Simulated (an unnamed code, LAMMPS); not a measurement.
# A frame of liquid Al from 1400 K, run at 300 K (94 atoms) in motion, part 3 of 3

Wanted: a short trajectory of a frame of liquid Al from 1400 K, run at 300 K (94 atoms) with its pair distributions.

unnamed code; Kohn-Sham DFT, PBE, PAW (set soft_2), plane waves.

The cell: 94 Al. The starting topology of bonds comes from the classical model. The cell was made at 1400 K but the dynamics is set to 300 K: the trajectory isn't one at 1400 K.

So far, density (g/cm³): step 4 (local order late in the run) 2.31.

**6. A changed input**

The input is spoilt on purpose; the run shows how that looks.

The input, input.yaml:

```yaml
crystal:
  lattice:
    - [12.22482, 0.0, 0.0]
    - [0.0, 12.22482, 0.0]
    - [0.0, 0.0, 12.22482]
  atoms:
    - { symbol: Al, position: [0.70304, 0.59397, 0.64459] }
    - { symbol: Al, position: [0.968, 0.85981, 0.54555] }
    - { symbol: Al, position: [0.51975, 0.76229, 0.71934] }
    - { symbol: Al, position: [0.36404, 0.82073, 0.52114] }
    - { symbol: Al, position: [0.32878, 0.76189, 0.83228] }
    - { symbol: Al, position: [0.22987, 0.16251, 0.73883] }
    - { symbol: Al, position: [0.49611, 0.40235, 0.57144] }
    - { symbol: Al, position: [0.4563, 0.32203, 0.81515] }
    - { symbol: Al, position: [0.6756, 0.40185, 0.76534] }
    - { symbol: Al, position: [0.19475, 0.2788, 0.95414] }
    - { symbol: Al, position: [0.99064, 0.22694, 0.06665] }
    - { symbol: Al, position: [0.77467, 0.79274, 0.63108] }
    - { symbol: Al, position: [0.33347, 0.63033, 0.43649] }
    - { symbol: Al, position: [0.59487, 0.31189, 0.98728] }
    - { symbol: Al, position: [0.86059, 0.61567, 0.83577] }
    - { symbol: Al, position: [0.77641, 0.6418, 0.45312] }
    - { symbol: Al, position: [0.19569, 0.39139, 0.74014] }
    - { symbol: Al, position: [0.53693, 0.08301, 0.9449] }
    - { symbol: Al, position: [0.50173, 0.99474, 0.15218] }
    - { symbol: Al, position: [0.93321, 0.00565, 0.12667] }
    - { symbol: Al, position: [0.90419024, 0.81493, 0.98343] }
    - { symbol: Al, position: [0.39425, 0.55856, 0.69082] }
    - { symbol: Al, position: [0.01598, 0.4747, 0.94603] }
    - { symbol: Al, position: [0.1679, 0.3028, 0.19216] }
    - { symbol: Al, position: [0.75107, 0.19605, 0.8163] }
    - { symbol: Al, position: [0.46543, 0.4114, 0.1339] }
    - { symbol: Al, position: [0.31821, 0.49013, 0.90877] }
    - { symbol: Al, position: [0.96052, 0.18383, 0.26965] }
    - { symbol: Al, position: [0.84924, 0.11063, 0.64827] }
    - { symbol: Al, position: [0.82321, 0.43125, 0.29289] }
    - { symbol: Al, position: [0.96312, 0.59832, 0.31748] }
    - { symbol: Al, position: [0.68919, 0.44904, 0.13102] }
    - { symbol: Al, position: [0.60416, 0.96516, 0.75522] }
    - { symbol: Al, position: [0.75285, 0.65089, 0.23319] }
    - { symbol: Al, position: [0.53194, 0.26207, 0.42184] }
    - { symbol: Al, position: [0.77023, 0.99632, 0.50303] }
    - { symbol: Al, position: [0.99068, 0.43876, 0.15998] }
    - { symbol: Al, position: [0.76119, 0.05563, 0.00469] }
    - { symbol: Al, position: [0.18283, 0.46447, 0.32974] }
    - { symbol: Al, position: [0.35292, 0.20351, 0.28945] }
    - { symbol: Al, position: [0.00098, 0.34952, 0.40583] }
    - { symbol: Al, position: [0.30554, 0.2263, 0.50584] }
    - { symbol: Al, position: [0.5396, 0.69282, 0.50571] }
    - { symbol: Al, position: [0.90954, 0.81642, 0.24304] }
    - { symbol: Al, position: [0.17091, 0.00861, 0.54493] }
    - { symbol: Al, position: [0.3986, 0.03684, 0.5601] }
    - { symbol: Al, position: [0.0051, 0.658, 0.10949] }
    - { symbol: Al, position: [0.81563, 0.93106, 0.79957] }
    - { symbol: Al, position: [0.12255, 0.8732, 0.16215] }
    - { symbol: Al, position: [0.37343, 0.22007, 0.0782] }
    - { symbol: Al, position: [0.79022, 0.42918, 0.53857] }
    - { symbol: Al, position: [0.43683, 0.13228, 0.7305] }
    - { symbol: Al, position: [0.58051, 0.89734, 0.54687] }
    - { symbol: Al, position: [0.16956, 0.6682, 0.27194] }
    - { symbol: Al, position: [0.01574, 0.42248, 0.60772] }
    - { symbol: Al, position: [0.83013, 0.37708, 0.97323] }
    - { symbol: Al, position: [0.40979, 0.43689, 0.34428] }
    - { symbol: Al, position: [0.94941, 0.63916, 0.64307] }
    - { symbol: Al, position: [0.04065, 0.20839, 0.5824] }
    - { symbol: Al, position: [0.58477, 0.66754, 0.09733] }
    - { symbol: Al, position: [0.87965, 0.81493, 0.98343] }
    - { symbol: Al, position: [0.14315, 0.61786, 0.81782] }
    - { symbol: Al, position: [0.17485, 0.0882, 0.14681] }
    - { symbol: Al, position: [0.61584, 0.47207, 0.36029] }
    - { symbol: Al, position: [0.97955, 0.30632, 0.80841] }
    - { symbol: Al, position: [0.10101, 0.58988, 0.49226] }
    - { symbol: Al, position: [0.18805, 0.49626, 0.09186] }
    - { symbol: Al, position: [0.66344, 0.8413, 0.94203] }
    - { symbol: Al, position: [0.00955, 0.99989, 0.36286] }
    - { symbol: Al, position: [0.41844, 0.80812, 0.02451] }
    - { symbol: Al, position: [0.50585, 0.0228, 0.37026] }
    - { symbol: Al, position: [0.28032, 0.92832, 0.7102] }
    - { symbol: Al, position: [0.5612, 0.19948, 0.22375] }
    - { symbol: Al, position: [0.53004, 0.66717, 0.30712] }
    - { symbol: Al, position: [0.99405, 0.78713, 0.77693] }
    - { symbol: Al, position: [0.15643, 0.79319, 0.42888] }
    - { symbol: Al, position: [0.73152, 0.04231, 0.25965] }
    - { symbol: Al, position: [0.73092, 0.88303, 0.12908] }
    [... 10 atom lines left out ...]
    - { symbol: Al, position: [0.38326, 0.5925, 0.1868] }
    - { symbol: Al, position: [0.66093, 0.84607, 0.34133] }
    - { symbol: Al, position: [0.78702, 0.24625, 0.15009] }
    - { symbol: Al, position: [0.79189, 0.60606, 0.02635] }
    - { symbol: Al, position: [0.63584, 0.24888, 0.61551] }
    - { symbol: Al, position: [0.04024, 0.00216, 0.72426] }
kpoints:
  mp_grid: { grid: [2, 2, 2] }
hamiltonian:
  xc: pbe
scf:
  occupations: { method: fermi_dirac, width: 0.1 }
  max_iter: 60
output:
  forces: true
```

Run with:

```console
$ dft run input.yaml --threads 8 --pin off --max-ram 15872MiB --backend cpu --events-out ev --progress --plain --runs-dir out
```

Numbers of over 12 decimals in the logs are rounded to 6 here.

Log:

```text
[...]
Crystal: 94 atoms, lattice volume = 1826.953 Å³
Basis set: ecut = 420 eV, 35729 PW (Γ), exchange–correlation on 180×180×180 points (8 copies of the dense FFT grid, shifted against one another)
Bands: 235, of which v1, the nominal top of the filled ones, is band 141 counted from 1 (140 counted from 0)
Symmetry: 1 space group operations
[...]
k-points: 8
[...]
SCF iter   1: F=—  HF=-99507.219354 eV  |F-HF|=—  |Δ(HF+E_count)|=         —  Δρ=1.67e0  dr2=2.59e5  ethr=1.77e-3  ⟨swp⟩=63.1  Hψ=68431  notcnv=5  defer=650
[...]
SCF iter  23: F=-50181.368441 eV  HF=-50181.368442 eV  |F-HF|=4.15e-7  |Δ(HF+E_count)|=   1.99e-6  Δρ=3.37e-6  dr2=5.34e-7  ethr=3.55e-10  ⟨swp⟩=78.2  Hψ=40296  notcnv=0
SCF 1 converged in 23 iterations: F = -50181.368441 eV  dr2 = 5.34e-7
[...]
SCF converged after 23 iterations
Free energy (F): -50181.368441 eV
[...]
Internal energy: -50179.941170 eV  (E = F + TS)
E sigma→0 (E₀):  -50180.654806 eV
Entropy (-TS):   -1.427271 eV (-15.184 meV/atom)
Fermi energy:    6.115522 eV
[...]
--- Forces (eV/Å), atoms counted from 1 ---
  atom   1  Al    -0.73411279    -0.20383134     1.02557409
  atom   2  Al     0.12427456     0.22286570    -0.03808010
  atom   3  Al     0.12191567    -0.29612443     0.12409776
  atom   4  Al    -0.23648893     0.65962956     0.22076818
  atom   5  Al    -0.24911029    -0.56488259    -0.00438154
  atom   6  Al    -1.03041006     0.21176406    -0.00889783
  atom   7  Al    -0.13227284     0.82064426     0.36961848
  atom   8  Al    -0.11336991     0.82931807     0.01508049
  atom   9  Al     0.00410195     0.44394212     0.23232888
  atom  10  Al    -0.18817745     0.07365848    -0.27816049
  atom  11  Al     0.39348580     0.14758409    -0.77017848
  atom  12  Al    -0.06917834     0.43864119    -0.01844477
  atom  13  Al    -0.30267224    -0.48215888    -0.14956783
  atom  14  Al     0.23231277    -0.51854192    -0.25126383
[...]
atom  93  Al     0.69509896    -0.78952555     0.04566645
  atom  94  Al     0.38477871    -0.38121670    -0.26522645
  max |Σ_I F_I| component: 3.32e-4 eV/Å
```

Run time: 8.3 min. Hardware: 8 threads of Arm Neoverse V2, shared host; peak memory 13 GiB; 66 min of CPU time.

The SCF closed, but on a changed input, so its numbers are not taken as the system's.

The fault in the input: atoms that overlap (crystal.atoms[20].position = [0.90419024, 0.81493, 0.98343]). The fix is to restore the position.

**7. Results**

| Quantity | Value |
| --- | --- |
| mean temperature, second half | 638.3 K |
| temperature swing, second half | 56.9 K |
| free energy per atom | -537.2632 eV/atom |
| pressure | -1.3 GPa |
| r.m.s. force component | 0.451 eV/Å |
| wall time of the 3 DFT runs | 12 min |

**Reading.** Over the second half of 84 fs the temperature averages 638 K, falling from about 727 to 580 K (means over the first and last quarter of that half). The mean temperature of 638 K lies well off the 300 K of the input, so the thermostat hasn't yet brought the run to equilibrium. The count of bonds goes from 508 in the first frame to 514 in the last, by one set of cutoffs: 36 pairs passed out of them and 42 came within. The run spans 0.08 ps, too short for its means to be equilibrium values. Counting bonds as in the table, 39 % of Al atoms have 11 bonded neighbours. 136 levels are partly filled, by over 2 % (on the run's k-points), as in a metal.

Caveats: The starting topology of bonds comes from the classical model; in DFT 36 of its 508 bonded pairs passed out of the cutoffs and 42 came within them. The dynamics ran on a 1×1×1 mesh and the single point on 2×2×2, so their forces and energies differ by that too. The pressure of a single frame lacks the kinetic term, about 0.45 GPa here.

[Logs are printed without paths, hosts, clocks, repeated set-up lines and the standing remarks that a program may print on its own settings, such as how far it seeks lower states.]

[Hosts, paths, dates, database ids (printed as entryN), source tags and the programs' standing remarks are cut or masked in the printed files.]
